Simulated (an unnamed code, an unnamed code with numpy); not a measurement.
# CdTe2Pb (invented, CuAu-ordered zincblende type): photoexcited carriers and the lattice, part 2 of 2

What does a dense electron–hole plasma do to the lattice of CdTe2Pb (invented, CuAu-ordered zincblende type)? The cell was relaxed beforehand at this level; its volume lies 11.2 % over that of the starting entry.

unnamed code; DFT PBEsol, scalar-relativistic, plane waves, PAW.

So far. Step 3 (Ground state, excited electrons 0 e/cell): At this level the gap is 0.50 eV on the k-mesh of the self-consistent run, which can miss the band edges. The relaxed cell has a = 4.747, c = 7.114 Å (conventional setting).

### Step 4. Phonons, excited electrons 0 e/cell

The force constants come from forces on displaced atoms.

input.yaml reads:

```yaml
crystal:
  lattice:
    - [4.7465744005, 0.0, 0.0]
    - [0.0, 4.7465744005, 0.0]
    - [0.0, 0.0, 7.1138144995]
  atoms:
    - { symbol: Cd, position: [0.0, 0.0, 0.0] }
    - { symbol: Pb, position: [0.5, 0.5, 0.5] }
    - { symbol: Te, position: [0.0, 0.5, 0.2167469429] }
    - { symbol: Te, position: [0.5, 0.0, 0.7832530571] }
kpoints:
  mp_grid: { grid: [8, 8, 6] }
hamiltonian:
  xc: pbesol
scf:
  occupations: { method: fermi_dirac, width: 0.05 }
  n_extra_bands: 10
output:
  eigenvalues: true
phonons:
  method: fd
  supercell: [1, 1, 1]
```

The run is started by

```sh
$ dft run input.yaml --threads 4 --pin off --max-ram 8192MiB --backend cpu --events-out ev --progress --plain --runs-dir out
```

Numbers of over 12 decimals in the logs are rounded to 6 here.

The program printed:

```text
[...]
Crystal: 4 atoms, lattice volume = 160.274 Å³
Basis set: ecut = 420 eV, 3151 PW (Γ), exchange–correlation on 64×64×96 points (8 copies of the dense FFT grid, shifted against one another)
Bands: 43, of which v1, the nominal top of the filled ones, is band 33 counted from 1 (32 counted from 0)
Symmetry: 8 space group operations
k-points: 60 of 384 (time reversal used)
[...]
SCF iter   1: F=—  HF=-33742.829335 eV  |F-HF|=—  |Δ(HF+E_count)|=         —  Δρ=2.99e-3  dr2=2.13e-2  ethr=1.77e-3  ⟨swp⟩=8.5  Hψ=11911  notcnv=0  defer=39
[...]
SCF iter  10: F=-33742.825048 eV  HF=-33742.825048 eV  |F-HF|=5.09e-11  |Δ(HF+E_count)|=  9.90e-10  Δρ=9.54e-8  dr2=2.68e-11  ethr=1.00e-12  ⟨swp⟩=12.2  Hψ=12398  notcnv=0
SCF 1 converged in 10 iterations: F = -33742.825048 eV  dr2 = 2.68e-11
[...]
Symmetry: 1 space group operations
k-points: 196 of 384 (time reversal used)
[...]
SCF iter   8: F=-33742.825036 eV  HF=-33742.825036 eV  |F-HF|=7.28e-12  |Δ(HF+E_count)|=    0.00e0  Δρ=2.53e-8  dr2=1.23e-12  ethr=1.00e-12  ⟨swp⟩=6.1  Hψ=34449  notcnv=0
SCF 2 converged in 8 iterations: F = -33742.825036 eV  dr2 = 1.23e-12
[...]
SCF iter   8: F=-33742.825035 eV  HF=-33742.825035 eV  |F-HF|=0.00e0  |Δ(HF+E_count)|=  2.91e-11  Δρ=2.77e-8  dr2=1.63e-12  ethr=1.00e-12  ⟨swp⟩=6.0  Hψ=33918  notcnv=0
SCF 3 converged in 8 iterations: F = -33742.825035 eV  dr2 = 1.63e-12
Symmetry: 2 space group operations
k-points: 130 of 384 (time reversal used)
[...]
SCF iter   7: F=-33742.825038 eV  HF=-33742.825038 eV  |F-HF|=2.18e-11  |Δ(HF+E_count)|=  1.46e-11  Δρ=3.29e-8  dr2=1.48e-12  ethr=1.00e-12  ⟨swp⟩=6.0  Hψ=22854  notcnv=0
SCF 4 converged in 7 iterations: F = -33742.825038 eV  dr2 = 1.48e-12
[...]
SCF iter   7: F=-33742.825034 eV  HF=-33742.825034 eV  |F-HF|=0.00e0  |Δ(HF+E_count)|=  1.46e-11  Δρ=5.86e-8  dr2=6.17e-12  ethr=1.00e-12  ⟨swp⟩=6.0  Hψ=24851  notcnv=0
SCF 5 converged in 7 iterations: F = -33742.825034 eV  dr2 = 6.17e-12
[...]
SCF iter   4: F=-33742.825033 eV  HF=-33742.825033 eV  |F-HF|=7.28e-12  |Δ(HF+E_count)|=  5.09e-11  Δρ=4.55e-8  dr2=3.63e-12  ethr=1.00e-12  ⟨swp⟩=5.5  Hψ=23853  notcnv=0
SCF 6 converged in 4 iterations: F = -33742.825033 eV  dr2 = 3.63e-12
SCF converged after 10 iterations
Free energy (F): -33742.825048 eV
[...]
Internal energy: -33742.824992 eV  (E = F + TS)
E sigma→0 (E₀):  -33742.825020 eV
Entropy (-TS):   -0.000056 eV (-0.014 meV/atom)
Fermi energy:    6.597090 eV
[...]
--- Forces (eV/Å), atoms counted from 1 ---
  atom   1  Cd    -0.00000000     0.00000000     0.00000000
  atom   2  Pb     0.00000000     0.00000000     0.00000000
  atom   3  Te     0.00000000     0.00000000     0.00010004
  atom   4  Te    -0.00000000     0.00000000    -0.00010004
  max |Σ_I F_I| component: 1.99e-17 eV/Å
--- Band table (eV; the first three rows and the last of 60) ---
  k-point 0: bands = [... 29 lower, 3.9158, 5.0185, 5.4536, 5.4536, 7.6860, 7.7482, 8.5099, 8.5099, ... 6 higher]
  k-point 1: bands = [... 29 lower, 3.9857, 5.2955, 5.2955, 5.3915, 7.6322, 7.8571, 8.7074, 8.7074, ... 6 higher]
  k-point 2: bands = [... 29 lower, 4.1845, 4.9438, 4.9438, 5.9325, 7.4777, 8.0973, 8.8969, 9.1239, ... 6 higher]
  k-point 59: bands = [... 29 lower, 3.4442, 3.4442, 3.7514, 6.3384, 8.5431, 8.5431, 9.7774, 9.8345, ... 6 higher]
--- Phonons: 5 displaced members + reference (amplitude 0.0025 Å, Σ member SCF iterations 34) ---
  symmetry images taken by strict's conditions (phonons.symmetry_images: auto; settled by no image being taken that strict refuses)
  ASR residual: 4.732e-4 → 0.000e0 eV/Å²; symmetrization residual: 9.953e-5 eV/Å²
  largest component of a force at the reference: 1.0e-4 eV/Å
  ASR residual per site (eV/Å²): 2.04e-4 4.73e-4 1.89e-4 1.89e-4
  Γ frequencies (cm⁻¹): 0.00 0.00 0.00 22.12 22.12 103.92 108.32 108.32 116.74 123.80 132.37 132.37
  density of states and harmonic sums: on the 13×13×9 q-mesh, interpolated from the force constants of a 1×1×1 supercell (no non-analytic term)
  largest difference from the sums on the solved wave vectors: F 5.89e-1 eV, S 8.35e-4 and C_V 2.46e-4 eV/K
  zero-point energy: 0.062797 eV/cell   skipped modes (ω ≤ 0): 34, of them read as no rigid motion or as one in doubt: 31 (1.473e-1 modes/cell left out, lowest -19.34 cm⁻¹)   left out of the sums: 1.24e-2 of the cell's modes: C_V's classical limit lies that fraction below 3 k_B per atom; for a crystal, a wire or a layer, F and S can be off by more, and a phonons.interpolated_qmesh denser along its periods is the remedy for the sampling
```

It took 66 s on 4 threads of Intel Xeon 6975P-C (Granite Rapids), shared host; peak memory 1.5 GiB; 4.3 min of CPU time.

Numbers from this step:

- point group: -42m

### Step 5. Self-consistent run, excited carriers

input.yaml, the sections that differ from step 4:

```yaml
scf:
  occupations: { method: fermi_dirac, width: 0.05, conduction_electrons: 0.04 }
  n_extra_bands: 10
output:
  forces: true
  stress: true
  eigenvalues: true
  populations: true
# crystal, kpoints, hamiltonian: as in step 4
# phonons: removed
```

The program printed:

```text
[...]
Crystal: 4 atoms, lattice volume = 160.274 Å³
Basis set: ecut = 420 eV, 3151 PW (Γ), exchange–correlation on 64×64×96 points (8 copies of the dense FFT grid, shifted against one another)
Bands: 44, of which v1, the nominal top of the filled ones, is band 33 counted from 1 (32 counted from 0)
Symmetry: 8 space group operations
[...]
k-points: 60 of 384 (time reversal used)
[...]
k-point 2: bands = [... 29 lower, 4.1762, 4.9369, 4.9369, 5.9238, 7.4704, 8.0953, 8.8987, 9.1190, ... 7 higher]
  k-point 59: bands = [... 29 lower, 3.4379, 3.4379, 3.7507, 6.3233, 8.5382, 8.5382, 9.7788, 9.8236, ... 7 higher]
--- Löwdin populations: 4 sites ---
  site symbol       q [e]
     0     Cd     18.8875
     1     Pb     13.7736
     2     Te     16.5326
     3     Te     16.5326
  spilling = 0.004146 (of n_electrons = 66.000000)
[key lines of the parts left out:]
SCF converged after 8 iterations
Free energy (F): -33742.797329 eV
Fermi energy:    6.702019 (holes 6.245216, electrons 7.158822) eV
P = ⅓ Tr σ = -0.0122 GPa (-0.122 kbar)
```

Run time: 8.6 s. Hardware: 4 threads; peak memory 0.82 GiB.

### Step 6. Phonons, excited electrons 0.04 e/cell

input.yaml: that of step 5 with these lines changed.

```diff
@@ -18,5 +18,5 @@
 output:
-  forces: true
-  stress: true
   eigenvalues: true
-  populations: true
+phonons:
+  method: fd
+  supercell: [1, 1, 1]
```

The program printed:

```text
[...]
Crystal: 4 atoms, lattice volume = 160.274 Å³
Basis set: ecut = 420 eV, 3151 PW (Γ), exchange–correlation on 64×64×96 points (8 copies of the dense FFT grid, shifted against one another)
Bands: 44, of which v1, the nominal top of the filled ones, is band 33 counted from 1 (32 counted from 0)
Symmetry: 8 space group operations
k-points: 60 of 384 (time reversal used)
[...]
k-point 2: bands = [... 29 lower, 4.1762, 4.9369, 4.9369, 5.9239, 7.4706, 8.0953, 8.8988, 9.1190, ... 7 higher]
  k-point 59: bands = [... 29 lower, 3.4379, 3.4379, 3.7507, 6.3233, 8.5383, 8.5383, 9.7788, 9.8237, ... 7 higher]
[...]
ASR residual: 6.803e-4 → 0.000e0 eV/Å²; symmetrization residual: 2.435e-4 eV/Å²
  largest component of a force at the reference: 2.5e-2 eV/Å
  ASR residual per site (eV/Å²): 1.92e-4 6.80e-4 3.10e-5 3.10e-5
[...]
[key lines of the parts left out:]
SCF converged after 11 iterations
Free energy (F): -33742.797329 eV
Fermi energy:    6.702067 (holes 6.245232, electrons 7.158902) eV
```

The job ended after 65 s (4 threads; peak memory 1.5 GiB; 4.2 min of CPU time).

### Step 7. Self-consistent run, excited carriers

input.yaml, the sections that differ from step 6:

```yaml
scf:
  occupations: { method: fermi_dirac, width: 0.05, conduction_electrons: 0.16 }
  n_extra_bands: 10
output:
  forces: true
  stress: true
  eigenvalues: true
  populations: true
# crystal, kpoints, hamiltonian: as in step 6
# phonons: removed
```

The program printed:

```text
[...]
Crystal: 4 atoms, lattice volume = 160.274 Å³
Basis set: ecut = 420 eV, 3151 PW (Γ), exchange–correlation on 64×64×96 points (8 copies of the dense FFT grid, shifted against one another)
Bands: 44, of which v1, the nominal top of the filled ones, is band 33 counted from 1 (32 counted from 0)
Symmetry: 8 space group operations
[...]
k-points: 60 of 384 (time reversal used)
[...]
k-point 2: bands = [... 29 lower, 4.1511, 4.9150, 4.9150, 5.8983, 7.4518, 8.0853, 8.8965, 9.1084, ... 7 higher]
  k-point 59: bands = [... 29 lower, 3.4186, 3.4186, 3.7429, 6.2827, 8.5262, 8.5262, 9.7753, 9.7982, ... 7 higher]
--- Löwdin populations: 4 sites ---
  site symbol       q [e]
     0     Cd     18.9055
     1     Pb     13.7971
     2     Te     16.5097
     3     Te     16.5097
  spilling = 0.004213 (of n_electrons = 66.000000)
[key lines of the parts left out:]
SCF converged after 9 iterations
Free energy (F): -33742.661636 eV
Fermi energy:    6.741402 (holes 6.101759, electrons 7.381045) eV
P = ⅓ Tr σ = -0.0643 GPa (-0.643 kbar)
```

It took 6.8 s on 4 threads; peak memory 0.83 GiB.

### Step 8. Phonons, excited electrons 0.16 e/cell

input.yaml: that of step 7 with these lines changed.

```diff
@@ -18,5 +18,5 @@
 output:
-  forces: true
-  stress: true
   eigenvalues: true
-  populations: true
+phonons:
+  method: fd
+  supercell: [1, 1, 1]
```

The program printed:

```text
[...]
Crystal: 4 atoms, lattice volume = 160.274 Å³
Basis set: ecut = 420 eV, 3151 PW (Γ), exchange–correlation on 64×64×96 points (8 copies of the dense FFT grid, shifted against one another)
Bands: 44, of which v1, the nominal top of the filled ones, is band 33 counted from 1 (32 counted from 0)
Symmetry: 8 space group operations
k-points: 60 of 384 (time reversal used)
[...]
k-point 2: bands = [... 29 lower, 4.1511, 4.9150, 4.9150, 5.8983, 7.4517, 8.0853, 8.8964, 9.1083, ... 7 higher]
  k-point 59: bands = [... 29 lower, 3.4186, 3.4186, 3.7429, 6.2826, 8.5261, 8.5261, 9.7753, 9.7982, ... 7 higher]
[...]
ASR residual: 3.531e-4 → 0.000e0 eV/Å²; symmetrization residual: 1.681e-4 eV/Å²
  largest component of a force at the reference: 7.1e-2 eV/Å
  ASR residual per site (eV/Å²): 2.36e-4 3.53e-4 1.33e-4 1.33e-4
[...]
[key lines of the parts left out:]
SCF converged after 12 iterations
Free energy (F): -33742.661636 eV
Fermi energy:    6.741357 (holes 6.101714, electrons 7.380999) eV
```

The job ended after 62 s (4 threads; peak memory 1.5 GiB; 4 min of CPU time).

### Step 9. Self-consistent run, excited carriers

input.yaml, the sections that differ from step 8:

```yaml
scf:
  occupations: { method: fermi_dirac, width: 0.05, conduction_electrons: 0.4 }
  n_extra_bands: 10
output:
  forces: true
  stress: true
  eigenvalues: true
  populations: true
# crystal, kpoints, hamiltonian: as in step 8
# phonons: removed
```

The program printed:

```text
[...]
Crystal: 4 atoms, lattice volume = 160.274 Å³
Basis set: ecut = 420 eV, 3151 PW (Γ), exchange–correlation on 64×64×96 points (8 copies of the dense FFT grid, shifted against one another)
Bands: 44, of which v1, the nominal top of the filled ones, is band 33 counted from 1 (32 counted from 0)
Symmetry: 8 space group operations
[...]
k-points: 60 of 384 (time reversal used)
[...]
k-point 2: bands = [... 29 lower, 4.0983, 4.8677, 4.8677, 5.8501, 7.4186, 8.0603, 8.8816, 9.0929, ... 7 higher]
  k-point 59: bands = [... 29 lower, 3.3824, 3.3824, 3.7183, 6.2029, 8.5083, 8.5083, 9.7546, 9.7582, ... 7 higher]
--- Löwdin populations: 4 sites ---
  site symbol       q [e]
     0     Cd     18.9292
     1     Pb     13.8497
     2     Te     16.4640
     3     Te     16.4640
  spilling = 0.004441 (of n_electrons = 66.000000)
[key lines of the parts left out:]
SCF converged after 10 iterations
Free energy (F): -33742.310798 eV
Fermi energy:    6.741516 (holes 5.935385, electrons 7.547647) eV
P = ⅓ Tr σ = -0.1709 GPa (-1.709 kbar)
```

Wall time 8.8 s (4 threads); peak memory 0.83 GiB.

Forces of up to 0.15 eV/Å remain, so this geometry is not at rest at this level.

### Step 10. Phonons, excited electrons 0.4 e/cell

input.yaml: that of step 9 with these lines changed.

```diff
@@ -18,5 +18,5 @@
 output:
-  forces: true
-  stress: true
   eigenvalues: true
-  populations: true
+phonons:
+  method: fd
+  supercell: [1, 1, 1]
```

The program printed:

```text
[...]
Crystal: 4 atoms, lattice volume = 160.274 Å³
Basis set: ecut = 420 eV, 3151 PW (Γ), exchange–correlation on 64×64×96 points (8 copies of the dense FFT grid, shifted against one another)
Bands: 44, of which v1, the nominal top of the filled ones, is band 33 counted from 1 (32 counted from 0)
Symmetry: 8 space group operations
k-points: 60 of 384 (time reversal used)
[...]
k-point 2: bands = [... 29 lower, 4.0982, 4.8676, 4.8676, 5.8500, 7.4186, 8.0603, 8.8815, 9.0929, ... 7 higher]
  k-point 59: bands = [... 29 lower, 3.3823, 3.3823, 3.7183, 6.2028, 8.5083, 8.5083, 9.7546, 9.7582, ... 7 higher]
[...]
ASR residual: 6.832e-4 → 0.000e0 eV/Å²; symmetrization residual: 3.056e-4 eV/Å²
  largest component of a force at the reference: 1.5e-1 eV/Å
  ASR residual per site (eV/Å²): 6.83e-4 4.73e-4 1.49e-4 1.49e-4
[...]
[key lines of the parts left out:]
SCF converged after 14 iterations
Free energy (F): -33742.310798 eV
Fermi energy:    6.741455 (holes 5.935305, electrons 7.547605) eV
```

The job ended after 95 s (4 threads; peak memory 1.5 GiB).

### Step 11. The series

This step: DFT PBEsol, scalar-relativistic, plane waves, PAW (unnamed code with numpy post-processing).

At the cell of the ground state; adiabatic phonons, no LO-TO term. Series, by row:

```csv
x electrons a cell held in the conduction bands (e/cell),carriers (cm^-3),pressure change (GPa),gap between the band sets (eV),Fermi level - valence top (eV),largest force component (eV/Å),highest Γ mode (cm⁻¹),lowest optical Γ mode (cm⁻¹),lowest mode off Γ (cm⁻¹)
0,0,0,0.5046,-,1.00e-4,132.4,22.1,-
0.04,2.50e20,-0.012,0.5201,-,0.0249,133.3,21.9,-
0.16,9.98e20,-0.064,0.5592,-,0.0711,134.8,19.9,-
0.4,2.50e21,-0.171,0.633,-,0.1517,136.2,12.1,-
```

The frequency by x electrons a cell held in the conduction bands:

```csv
x electrons a cell held in the conduction bands (e/cell),highest Γ mode (cm⁻¹),lowest optical Γ mode (cm⁻¹)
0.000,132,22.1
0.040,133,21.9
0.160,135,19.9
0.400,136,12.1
```

### Step 12. Results

| Quantity | Value |
| --- | --- |
| x electrons a cell held in the conduction bands (e/cell), first and last | 0 and 0.4 |
| carriers (cm^-3), first and last | 0 and 2.50e21 |
| pressure change (GPa), first and last | 0 and -0.171 |
| gap between the band sets (eV), first and last | 0.5046 and 0.633 |
| largest force component (eV/Å), first and last | 1.00e-4 and 0.1517 |
| highest Γ mode (cm⁻¹), first and last | 132.4 and 136.2 |
| lowest optical Γ mode (cm⁻¹), first and last | 22.1 and 12.1 |

In words: With 0.4 excited electrons a cell the highest zone-centre frequency rises by 2.9 %. The highest zone-centre frequency goes from 132 to 136 cm⁻¹ at the last point. At the last point the carriers lower the mean pressure on the clamped cell by 0.2 GPa. Frequencies are ranked by size, not followed by pattern, so where modes cross a single mode can soften far more than these figures show. In the members of the series only the zone centre was solved for the phonons. The ions stay at their ground-state places. The gap column is the Kohn–Sham value and leaves out the change in screened exchange among the carriers. Electrons and holes keep separate Fermi levels, as after a light pulse and before recombination. Spin–orbit coupling is left out, which can shift and split bands of the heavier elements. The structure was built on a prototype and is not known to exist; its stability against other structures was not tested.

[Launcher and loader lines and one remark on files are left out of these logs.]

[Logs are printed without paths, hosts, clocks, repeated set-up lines and the standing remarks that a program may print on its own settings, such as how far it seeks lower states.]

[Hosts, paths, dates, database ids (printed as entryN), source tags and the programs' standing remarks are cut or masked in the printed files.]
